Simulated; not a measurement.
# Sc on Re(0001): change of the work function, part 2 of 4

How does one ordered layer of Sc (hcp site) change the work function of Re(0001), and what dipole does each adsorbate carry?

Plane-wave DFT, r2SCAN, built-in PAW.

So far, work function, upper face (eV): step 2 (the clean slab) 4.99.

## Step 3: The covered slab

System of this step: Sc/Re(0001). The cell holds 17 atoms: 16 Re and 1 Sc. Its edges and angles: a = 5.520 Å, b = 5.520 Å, c = 27.588 Å, α = 90.0°, β = 90.0°, γ = 60.0°. Vacuum lies along c.

The clean slab as it ended is repeated in the plane and the adsorbate is set on one face; the cell's size fixes the coverage, and the k-mesh shrinks with it to keep the sampling density about even. Adsorbate and upper layers relax, since the dipole depends on the height.

File input.yaml:

```yaml
crystal:
  lattice:
    - [5.5199999999, 0.0, 0.0]
    - [2.76, 4.7804602288, 0.0]
    - [0.0, 0.0, 27.5882474677]
  atoms:
    - { symbol: Re, position: [0.3333333333, 0.3333333333, 0.3262258688] }
    - { symbol: Re, position: [0.0, 0.0, 0.4070102682] }
    - { symbol: Re, position: [0.3333333333, 0.3333333333, 0.4903766271] }
    - { symbol: Re, position: [0.0, 0.0, 0.5661185555] }
    - { symbol: Re, position: [0.3333333333, 0.8333333333, 0.3262258688] }
    - { symbol: Re, position: [0.0, 0.5, 0.4070102682] }
    - { symbol: Re, position: [0.3333333333, 0.8333333333, 0.4903766271] }
    - { symbol: Re, position: [0.0, 0.5, 0.5661185555] }
    - { symbol: Re, position: [0.8333333333, 0.3333333333, 0.3262258688] }
    - { symbol: Re, position: [0.5, 0.0, 0.4070102682] }
    - { symbol: Re, position: [0.8333333333, 0.3333333333, 0.4903766271] }
    - { symbol: Re, position: [0.5, 0.0, 0.5661185555] }
    - { symbol: Re, position: [0.8333333333, 0.8333333333, 0.3262258688] }
    - { symbol: Re, position: [0.5, 0.5, 0.4070102682] }
    - { symbol: Re, position: [0.8333333333, 0.8333333333, 0.4903766271] }
    - { symbol: Re, position: [0.5, 0.5, 0.5661185555] }
    - { symbol: Sc, position: [0.3333333333, 0.3333333333, 0.6737741312] }
kpoints:
  mp_grid: { grid: [6, 6, 1] }
hamiltonian:
  xc: r2scan
scf:
  occupations: { method: fermi_dirac, width: 0.1 }
  convergence: { dr2_threshold: 1.0e-08 }
efield:
  axis: 3
  dipole_correction: true
  ramp_position: 0.97
  ramp_width: 0.06
relax:
  f_tol: 0.02
  max_steps: 60
  constraints: [{ sites: [0, 1, 4, 5, 8, 9, 12, 13] }]
output:
  bader: true
  dos: { projected: true, e_range: [-8, 4] }
  write_potential: true
  write_density: true
  volumetric_format: npy
  elf: true
```

Command:

```
dft run input.yaml --threads 4 --pin off --max-ram 12288MiB --backend cpu --events-out ev --progress --plain --runs-dir out
```

Numbers of over 12 decimals in the logs are rounded to 6 here.

Log:

```text
[...]
Crystal: 17 atoms, lattice volume = 728.003 Å³
Basis set: ecut = 500 eV, 18359 PW (Γ), exchange–correlation on 180×180×864 points (64 copies of the dense FFT grid, shifted against one another)
Bands: 151, of which v1, the nominal top of the filled ones, is band 126 counted from 1 (125 counted from 0)
Symmetry: 6 space group operations
[...]
k-points: 7 of 36 (time reversal used)
[...]
SCF iter   1: F=—  HF=-176222.862672 eV  |F-HF|=—  |Δ(HF+E_count)|=         —  Δρ=1.51e-2  dr2=1.40e1  dr2_τ=1.42e0  ethr=1.77e-3  p=0.361 e·Å  D=8.96e-2 V/Å  ΔV_dip=-2.47 eV  dr2_dipole=4.52e0  V_vac-E_F(+/−)=2.70/5.17 eV  ⟨swp⟩=8.7  Hψ=4971  notcnv=0
[...]
SCF iter  16: F=-176222.784434 eV  HF=-176222.784434 eV  |F-HF|=2.15e-9  |Δ(HF+E_count)|=   9.84e-9  Δρ=4.38e-7  dr2=7.54e-9  dr2_τ=3.18e-10  ethr=3.98e-12  p=0.297 e·Å  D=7.39e-2 V/Å  ΔV_dip=-2.04 eV  dr2_dipole=2.15e-10  V_vac-E_F(+/−)=3.13/5.17 eV  ⟨swp⟩=11.3  Hψ=8203  notcnv=0
SCF 1 converged in 16 iterations: F = -176222.784434 eV  dr2 = 7.54e-9
[...]
relax step   1: F+E_penalty+E_count = -176222.78443443 eV  Δ(F+E_penalty+E_count) = +0.000e0 eV  max|allowed force component| = 2.595e0 eV/Å  Δτ_max = 0.0000 Å  (16 SCF iters, accepted)
[...]
SCF iter   1: F=—  HF=-176222.952361 eV  |F-HF|=—  |Δ(HF+E_count)|=         —  Δρ=6.49e-3  dr2=1.30e0  dr2_τ=3.40e0  ethr=4.68e-4  p=0.297 e·Å  D=7.39e-2 V/Å  ΔV_dip=-2.04 eV  dr2_dipole=7.21e-2  V_vac-E_F(+/−)=3.13/5.17 eV  ⟨swp⟩=1.9  Hψ=3903  notcnv=0  defer=4
[...]
eigensolver tolerance schedule calibrated: the retry pair's looser diagonalisation under-reported the residual by θ = 0.10 (0.12/decade); ethr = c·dr2/N_el runs at the constant in force after the calibration composes with the one it found (an armed cap, an earlier calibration), c = 6.9e-2
[...]
SCF iter   2: F=—  HF=-176223.448415 eV  |F-HF|=—  |Δ(HF+E_count)|=   4.96e-1  Δρ=3.61e-3  dr2=2.68e-1  dr2_τ=1.88e-2  ethr=3.60e-4  p=0.357 e·Å  D=8.88e-2 V/Å  ΔV_dip=-2.45 eV  dr2_dipole=2.42e-3  V_vac-E_F(+/−)=2.72/5.17 eV  ⟨swp⟩=3.3  Hψ=2170  notcnv=0  defer=4
[...]
SCF iter  14: F=-176223.433844 eV  HF=-176223.433844 eV  |F-HF|=2.62e-10  |Δ(HF+E_count)|=   4.25e-9  Δρ=2.44e-7  dr2=1.67e-9  dr2_τ=1.14e-10  ethr=2.77e-12  p=0.340 e·Å  D=8.44e-2 V/Å  ΔV_dip=-2.33 eV  dr2_dipole=3.41e-10  V_vac-E_F(+/−)=2.84/5.16 eV  ⟨swp⟩=10.1  Hψ=6817  notcnv=0
SCF 2 converged in 14 iterations: F = -176223.433844 eV  dr2 = 1.67e-9
relax step   2: F+E_penalty+E_count = -176223.43384428 eV  Δ(F+E_penalty+E_count) = -6.494e-1 eV  max|allowed force component| = 2.865e0 eV/Å  Δτ_max = 0.1974 Å  (14 SCF iters, accepted)
[...]
SCF iter  13: F=-176224.040520 eV  HF=-176224.040520 eV  |F-HF|=4.66e-10  |Δ(HF+E_count)|=   1.38e-8  Δρ=4.54e-7  dr2=3.80e-9  dr2_τ=3.74e-10  ethr=1.08e-12  p=0.391 e·Å  D=9.72e-2 V/Å  ΔV_dip=-2.68 eV  dr2_dipole=2.88e-11  V_vac-E_F(+/−)=2.48/5.17 eV  ⟨swp⟩=10.6  Hψ=6973  notcnv=0
SCF 3 converged in 13 iterations: F = -176224.040520 eV  dr2 = 3.80e-9
relax step   3: F+E_penalty+E_count = -176224.04051987 eV  Δ(F+E_penalty+E_count) = -6.067e-1 eV  max|allowed force component| = 2.662e0 eV/Å  Δτ_max = 0.1965 Å  (13 SCF iters, accepted)
[...]
relax step   4: F+E_penalty+E_count = -176224.50808948 eV  Δ(F+E_penalty+E_count) = -4.676e-1 eV  max|allowed force component| = 1.743e0 eV/Å  Δτ_max = 0.1956 Å  (11 SCF iters, accepted)
[...]
relax step   5: F+E_penalty+E_count = -176224.72842677 eV  Δ(F+E_penalty+E_count) = -2.203e-1 eV  max|allowed force component| = 7.145e-1 eV/Å  Δτ_max = 0.2000 Å  (12 SCF iters, accepted)
[...]
relax step   6: F+E_penalty+E_count = -176224.75981570 eV  Δ(F+E_penalty+E_count) = -3.139e-2 eV  max|allowed force component| = 1.351e-1 eV/Å  Δτ_max = 0.0836 Å  (10 SCF iters, accepted)
[...]
relax step   7: F+E_penalty+E_count = -176224.75920800 eV  Δ(F+E_penalty+E_count) = +6.077e-4 eV  max|allowed force component| = 1.118e-1 eV/Å  Δτ_max = 0.0146 Å  (10 SCF iters, rejected (line search))
SCF iter   1: F=—  HF=-176224.738218 eV  |F-HF|=—  |Δ(HF+E_count)|=         —  Δρ=7.75e-4  dr2=4.41e-2  dr2_τ=6.91e-2  ethr=2.66e-4  p=0.431 e·Å  D=1.07e-1 V/Å  ΔV_dip=-2.96 eV  dr2_dipole=9.20e-3  V_vac-E_F(+/−)=2.18/5.14 eV  ⟨swp⟩=2.0  Hψ=1514  notcnv=0  defer=2
[...]
SCF iter   9: F=-176224.761255 eV  HF=-176224.761255 eV  |F-HF|=2.91e-10  |Δ(HF+E_count)|=  9.90e-10  Δρ=3.53e-7  dr2=1.56e-9  dr2_τ=2.57e-10  ethr=3.98e-12  p=0.430 e·Å  D=1.07e-1 V/Å  ΔV_dip=-2.95 eV  dr2_dipole=1.04e-10  V_vac-E_F(+/−)=2.19/5.14 eV  ⟨swp⟩=10.7  Hψ=8111  notcnv=0
SCF 8 converged in 9 iterations: F = -176224.761255 eV  dr2 = 1.56e-9
relax step   8: F+E_penalty+E_count = -176224.76125517 eV  Δ(F+E_penalty+E_count) = -1.439e-3 eV  max|allowed force component| = 1.459e-2 eV/Å  Δτ_max = 0.0073 Å  (9 SCF iters, accepted)
NSCF: frozen V_eff on 7 k-points
[...]
SCF iter   2: F=-176224.761255 eV  HF=-176224.761255 eV  |F-HF|=1.63e-9  |Δ(HF+E_count)|=   1.80e-9  Δρ=3.00e-7  dr2=2.28e-9  dr2_τ=9.23e-11  ethr=1.00e-12  p=0.430 e·Å  D=1.07e-1 V/Å  ΔV_dip=-2.95 eV  dr2_dipole=3.54e-11  V_vac-E_F(+/−)=2.19/5.14 eV  ⟨swp⟩=10.1  Hψ=6782  notcnv=0
SCF 9 converged in 2 iterations: F = -176224.761255 eV  dr2 = 2.28e-9
[...]
SCF converged after 2 iterations
Free energy (F): -176224.761255 eV
[...]
Internal energy: -176224.356848 eV  (E = F + TS)
E sigma→0 (E₀):  -176224.559052 eV
Entropy (-TS):   -0.404407 eV (-23.789 meV/atom)
Fermi energy:    5.779290 eV
Dipole field:    D = 0.106929 V/Å  (p = 0.430198 e·Å, saw-weighted, corrected)
Work function:   Φ+ = 2.1881 eV   Φ− = 5.1381 eV
[...]
--- Forces (eV/Å), atoms counted from 1 ---
  atom   1  Re     0.00000000    -0.00000000     1.41033853
  atom   2  Re    -0.00000000     0.00000000    -1.47178612
  atom   3  Re     0.00000000     0.00000000     0.01458787
  atom   4  Re     0.00000000     0.00000000     0.01273856
  atom   5  Re    -0.02127824     0.01228500     1.58538552
  atom   6  Re     0.03312930    -0.01912721    -1.56493938
  atom   7  Re     0.00381200    -0.00220086    -0.01282294
  atom   8  Re    -0.01172169     0.00676752    -0.00107910
  atom   9  Re    -0.00000000    -0.02457000     1.58538552
  atom  10  Re     0.00000000     0.03825442    -1.56493938
  atom  11  Re     0.00000000     0.00440172    -0.01282294
  atom  12  Re    -0.00000000    -0.01353504    -0.00107910
  atom  13  Re     0.02127824     0.01228500     1.58538552
  atom  14  Re    -0.03312930    -0.01912721    -1.56493938
  atom  15  Re    -0.00381200    -0.00220086    -0.01282294
  atom  16  Re     0.01172169     0.00676752    -0.00107910
  atom  17  Sc     0.00000000     0.00000000     0.01450512
  max |Σ_I F_I| component: 1.63e-5 eV/Å
--- Band table (eV; the first three rows and the last of 7) ---
  k-point 0: bands = [... 122 lower, 5.9395, 6.1153, 6.4314, 6.4314, 6.7234, 6.8761, 6.8761, 7.3420, ... 21 higher]
  k-point 1: bands = [... 122 lower, 5.6665, 5.7399, 6.2656, 6.2897, 6.5354, 6.6063, 6.6084, 6.6565, ... 21 higher]
  k-point 2: bands = [... 122 lower, 5.2689, 5.3067, 5.3583, 5.5040, 5.6511, 6.0174, 6.1610, 6.2974, ... 21 higher]
  k-point 6: bands = [... 122 lower, 5.4458, 5.5539, 5.5908, 5.6154, 5.6686, 6.0585, 6.1799, 6.2159, ... 21 higher]
--- Relaxed structure (8 steps of the walk, 7 accepted, 0 SCFs on fresh bases) ---
  F+E_penalty+E_count = -176224.76125517 eV   max|allowed force component| = 1.459e-2 eV/Å
  atoms:
    - { symbol: Re, position: [0.333333, 0.333333, 0.326226] }
    - { symbol: Re, position: [1.632680918509386e-17, 1.632680918509386e-17, 0.4070102682] }
    - { symbol: Re, position: [0.333333, 0.333333, 0.490854] }
    - { symbol: Re, position: [1.6851573894379143e-17, 1.6064426830453592e-17, 0.568576] }
    - { symbol: Re, position: [0.333333, 0.833333, 0.326226] }
    - { symbol: Re, position: [0.0, 0.5, 0.4070102682] }
    - { symbol: Re, position: [0.330447, 0.834777, 0.490074] }
    - { symbol: Re, position: [-0.00737066, 0.503685, 0.566536] }
    - { symbol: Re, position: [0.833333, 0.333333, 0.326226] }
    - { symbol: Re, position: [0.5, 1.6326809184689963e-17, 0.4070102682] }
    - { symbol: Re, position: [0.834777, 0.330447, 0.490074] }
    - { symbol: Re, position: [0.503685, -0.00737066, 0.566536] }
    - { symbol: Re, position: [0.833333, 0.833333, 0.326226] }
    - { symbol: Re, position: [0.500000, 0.5, 0.4070102682] }
    - { symbol: Re, position: [0.834777, 0.834777, 0.490074] }
    - { symbol: Re, position: [0.503685, 0.503685, 0.566536] }
    - { symbol: Sc, position: [0.333333, 0.333333, 0.642391] }
--- Bader charges: 17 sites ---
  site symbol  charge [e]  shift [e]
     0     Re     -0.0741     0.0001
     1     Re      0.0519     0.0001
     2     Re      0.0559     0.0002
     3     Re     -0.1433     0.0002
     4     Re     -0.0710     0.0001
     5     Re      0.0593     0.0001
     6     Re      0.0812     0.0002
     7     Re     -0.4072     0.0002
     8     Re     -0.0710     0.0001
     9     Re      0.0593     0.0001
    10     Re      0.0812     0.0002
    11     Re     -0.4071     0.0002
    12     Re     -0.0710     0.0001
    13     Re      0.0593     0.0001
    14     Re      0.0812     0.0002
    15     Re     -0.4071     0.0002
    16     Sc      1.1225     0.0001
  estimated error of the sums over rays = 6.8e-4 e
```

The job ended after 8.2 min (4 threads of Arm Neoverse V2, shared host; peak memory 4.7 GiB; 32 min of CPU time).

Relaxation path:

| step | energy less that of the first step (eV) | largest force component (eV/Å) |
| --- | --- | --- |
| 1 | 0.0000 | 2.5947 |
| 2 | -0.6494 | 2.8647 |
| 3 | -1.2561 | 2.6623 |
| 4 | -1.7237 | 1.7431 |
| 5 | -1.9440 | 0.7145 |
| 6 | -1.9754 | 0.1351 |
| 7 | -1.9748 | 0.1118 |
| 8 | -1.9768 | 0.0146 |

Relaxation step 7 was tried and not accepted.

The run keeps the 6 symmetry operations that it works with, so distortions that break them were not tested.

The atoms that moved most (Å):

| atom | dx | dy | dz | length |
| --- | --- | --- | --- | --- |
| Sc17 | 0.000 | 0.000 | -0.866 | 0.866 |
| Re4 | 0.000 | 0.000 | 0.068 | 0.068 |
| Re16 | 0.031 | 0.018 | 0.012 | 0.037 |
| Re12 | 0.000 | -0.035 | 0.012 | 0.037 |
| Re8 | -0.031 | 0.018 | 0.012 | 0.037 |
| Re15 | 0.012 | 0.007 | -0.008 | 0.016 |
| Re11 | 0.000 | -0.014 | -0.008 | 0.016 |
| Re7 | -0.012 | 0.007 | -0.008 | 0.016 |

This step gave:

- energy at zero smearing: -176224.5591 eV
- work function, upper face: 2.188 eV
- work function, lower face: 5.138 eV
- dipole along the normal: 0.4302 e·Å
- step between the vacuum levels: -2.950 eV

Running mean over 2.2287 Å of the planar mean; the ramp of the sawtooth is left out. Table of electron's electrostatic potential energy less the Fermi level by z:

| z (Å) | electron's electrostatic potential energy less the Fermi level (eV) |
| --- | --- |
| 4 | 5.14 |
| 5 | 5.13 |
| 6 | 5.02 |
| 7 | 3.67 |
| 8 | -5.99 |
| 9 | -12.8 |
| 10 | -13.1 |
| 11 | -13.2 |
| 12 | -12.6 |
| 13 | -12.9 |
| 14 | -14.0 |
| 15 | -14.2 |
| 16 | -12.4 |
| 17 | -4.70 |
| 18 | -0.598 |
| 19 | 0.799 |
| 20 | 1.94 |
| 21 | 2.15 |
| 22 | 2.18 |
| 23 | 2.19 |
| 24 | 2.19 |

The density of states has structure finer than the step of the table below, so its rows give means over 0.25 eV, whole bins alone (the curve runs from -8 to 1.98 eV). Peaks (eV: height): -2.590: 35.5, -1.710: 33.0, -1.590: 34.1, -1.500: 33.7, -1.260: 32.7, -1.170: 33.8, -0.330: 46.9.

The density of states by energy, zero at the Fermi level; means over each step:

energy (eV), density of states (states/eV a cell) and a bar:
```
    -7.75        1.8 
    -7.50        1.9 
    -7.25        2.1 
    -7.00        3.7 ##
    -6.75        6.2 #####
    -6.50        5.7 ####
    -6.25       11.7 ###########
    -6.00       12.9 ############
    -5.75       12.1 ###########
    -5.50       15.2 ###############
    -5.25       18.8 ###################
    -5.00       13.3 #############
    -4.75       10.3 #########
    -4.50       13.9 #############
    -4.25       14.9 ##############
    -4.00       17.3 #################
    -3.75       10.4 ##########
    -3.50       19.3 ###################
    -3.25       12.8 ############
    -3.00        9.1 ########
    -2.75       16.4 ################
    -2.50       21.6 ######################
    -2.25       18.8 ###################
    -2.00       18.2 ##################
    -1.75       21.2 ######################
    -1.50       28.8 ##############################
    -1.25       28.3 #############################
    -1.00       21.4 ######################
    -0.75       18.6 ###################
    -0.50       19.6 ####################
    -0.25       20.7 #####################
     0.00       13.3 #############
     0.25        9.5 ########
     0.50       14.0 ##############
     0.75       12.7 ############
     1.00       15.2 ###############
     1.25       12.1 ###########
     1.50       15.6 ###############
     1.75       18.5 ###################
```

Projected DOS per atom over height of the atomic layer and energy from the Fermi level. Layers: Re4 Re4 Re4 Re4 Sc from below.

Ten even steps from '_' (0.02 states/eV) to '@' (3.04 states/eV), each cell a mean:
```
--::..::@@
::....::##
--::::::**
::..::..**
::::....==
++==------
==----==::
**====++::
==::--==::
==--::==..
::::::--..
::::::::__
::--::::__
::------__
::::::::__
::----::__
::----::__
..----::__
__..::..__
____..____
__________
__________
```
Columns: height of the atomic layer (Å) from 9 to 17.7 (not evenly spaced); rows upwards: energy from the Fermi level (eV) from -7.96 to 1.95.

Electrostatic potential energy in the ca plane at fractional y = 0.330, with atoms of Re and Sc within 0.2 Å of it. With pseudopotentials it is smooth inside the atoms' cores, unlike the true potential.

Ten even steps from '0' (-63 eV) to '9' (9 eV), each cell a mean:
```
32379988899742258988899999999999999999999999
00048999998510027999999999999999999999999999
00048999998510027999999999999999999999999999
10268998999731148998999999999999999999999999
65689877789875579887789999999999999999999999
88899865689998899865689999999999999999999999
88899865689998899875689988899999999999999999
55689877789865578987889876789999999999999999
10258998999720137999998631378999999999999999
00048999999510017999998500168999999999999999
00158999999610027999998510268999999999999999
32479988899853358988898754678999999999999999
77899876789987789876789888889999999999999999
98999865689998999865689999999999999999999999
77899876789987789876789999999999999999999999
```
Columns run along c (16.0 Å, from fractional 0.32 to 0.90 of the cell; values clipped at the 3rd and 97th percentile), rows up along a (5.5 Å). Atoms in or near the plane, at fractional coordinates: Re at (0.33, 0.33), Re at (0.49, 0.33), Re at (0.33, 0.83), Re at (0.49, 0.83), Sc at (0.64, 0.33).

ELF in the ca plane at fractional y = 0.330, with atoms of Re and Sc within 0.2 Å of it. It is the smooth field of the valence electrons, not physical close to the nuclei.

Values, 8 rows by 16 columns, each cell a mean:
```
0.63 0.40 0.32 0.37 0.50 0.52 0.35 0.37 0.42 0.34 0.14 0.04 0.01 0.00 0.00 0.00
0.63 0.43 0.36 0.40 0.55 0.56 0.37 0.45 0.46 0.33 0.14 0.03 0.01 0.00 0.00 0.00
0.40 0.33 0.29 0.30 0.34 0.36 0.30 0.30 0.37 0.26 0.14 0.08 0.02 0.00 0.00 0.00
0.33 0.32 0.34 0.28 0.33 0.34 0.30 0.33 0.27 0.14 0.08 0.17 0.07 0.01 0.00 0.00
0.63 0.40 0.32 0.37 0.49 0.52 0.35 0.37 0.40 0.62 0.16 0.24 0.15 0.02 0.00 0.00
0.63 0.43 0.36 0.40 0.54 0.56 0.35 0.42 0.44 0.54 0.20 0.24 0.17 0.02 0.00 0.00
0.40 0.33 0.30 0.29 0.34 0.36 0.31 0.30 0.28 0.34 0.08 0.20 0.10 0.01 0.00 0.00
0.33 0.32 0.34 0.28 0.33 0.34 0.30 0.33 0.34 0.17 0.11 0.11 0.03 0.00 0.00 0.00
```
Columns run along c (16.0 Å, from fractional 0.32 to 0.90 of the cell), rows up along a (5.5 Å). Atoms in or near the plane, at fractional coordinates: Re at (0.33, 0.33), Re at (0.49, 0.33), Re at (0.33, 0.83), Re at (0.49, 0.83), Sc at (0.64, 0.33).

Valence density in the ca plane at fractional y = 0.330, with atoms of Re and Sc within 0.2 Å of it. It is the smooth field of the valence electrons, not physical close to the nuclei.

Values in e/Å³, 8 rows by 16 columns, each cell a mean:
```
4.4 0.9 0.4 0.4 2.8 3.0 0.5 0.4 0.1 0.0 0.0 0.0 0.0 0.0 0.0 0.0
5.9 1.2 0.4 0.4 3.8 4.1 0.4 0.3 0.1 0.0 0.0 0.0 0.0 0.0 0.0 0.0
1.2 0.5 0.8 0.5 0.8 0.9 0.6 0.7 0.1 0.0 0.0 0.0 0.0 0.0 0.0 0.0
0.6 0.4 1.1 0.5 0.4 0.5 0.7 0.9 0.2 0.2 0.0 0.0 0.0 0.0 0.0 0.0
4.4 0.9 0.4 0.4 2.7 3.1 0.4 0.4 1.4 3.3 0.1 0.0 0.0 0.0 0.0 0.0
5.9 1.2 0.4 0.4 3.7 4.2 0.4 0.4 2.1 4.9 0.2 0.0 0.0 0.0 0.0 0.0
1.2 0.5 0.8 0.5 0.8 1.0 0.5 0.7 0.4 0.6 0.0 0.0 0.0 0.0 0.0 0.0
0.6 0.4 1.1 0.5 0.5 0.5 0.7 0.9 0.2 0.0 0.0 0.0 0.0 0.0 0.0 0.0
```
Columns run along c (16.0 Å, from fractional 0.32 to 0.90 of the cell), rows up along a (5.5 Å). Atoms in or near the plane, at fractional coordinates: Re at (0.33, 0.33), Re at (0.49, 0.33), Re at (0.33, 0.83), Re at (0.49, 0.83), Sc at (0.64, 0.33).

The relaxation took 8 steps and lowered the energy by 2.0 eV; the largest force on the free atoms ends at 0.015 eV/Å.

By hand: a sheet of dipoles makes a step −p/(ε₀A) in the electron's potential. With e/ε₀ = 180.95 V·Å, p = 0.4302 e·Å and A = 26.39 Å², that is −180.95 × (0.4302) / 26.39 = -2.950 eV, and the two vacuum levels of the run differ by -2.950 eV.

The covered face has 2.19 eV, -2.81 eV against the clean one; the bare back face has moved by -0.06 eV, a measure of how thin the slab is.

## Step 4: Work function against coverage

This step: plane-wave DFT, r2SCAN, built-in PAW; work function against coverage.

The runs are now put side by side.

This step gave:

* work function of the clean face: 4.994 eV
* largest change of the work function: -2.806 eV

Table of work function of the covered face by coverage:

| coverage (adsorbates/nm²) | work function of the covered face (eV) |
| --- | --- |
| 0.00 | 4.99 |
| 3.79 | 2.19 |

The dipole per adsorbate comes from the change of the cell's dipole. Coverage, by row:

| coverage (1/nm²) | coverage (ML) | work function (eV) | change (eV) | dipole per adsorbate, positive end outwards (debye) | mean height of the added atoms over the highest substrate atom (Å) |
| --- | --- | --- | --- | --- | --- |
| 3.79 | 0.25 | 2.188 | -2.806 | 1.924 | 2.036 |

[end of part 2 of 4]

[Logs are printed without paths, hosts, clocks, repeated set-up lines and the standing remarks that a program may print on its own settings, such as how far it seeks lower states.]

[Hosts, paths, dates, database ids (printed as entryN), source tags and the programs' standing remarks are cut or masked in the printed files.]

[Maps of the electrostatic potential energy from the program leave out the sawtooth potential of an applied field or a dipole correction, so their vacuum need not be flat; planar profiles and work functions include it.]

[The density of states shown here was stored with 400 of the rows of the run's finer table, so its peaks can read low, often by over a quarter, or be missed, and its means over a window can be off by a tenth or more.]
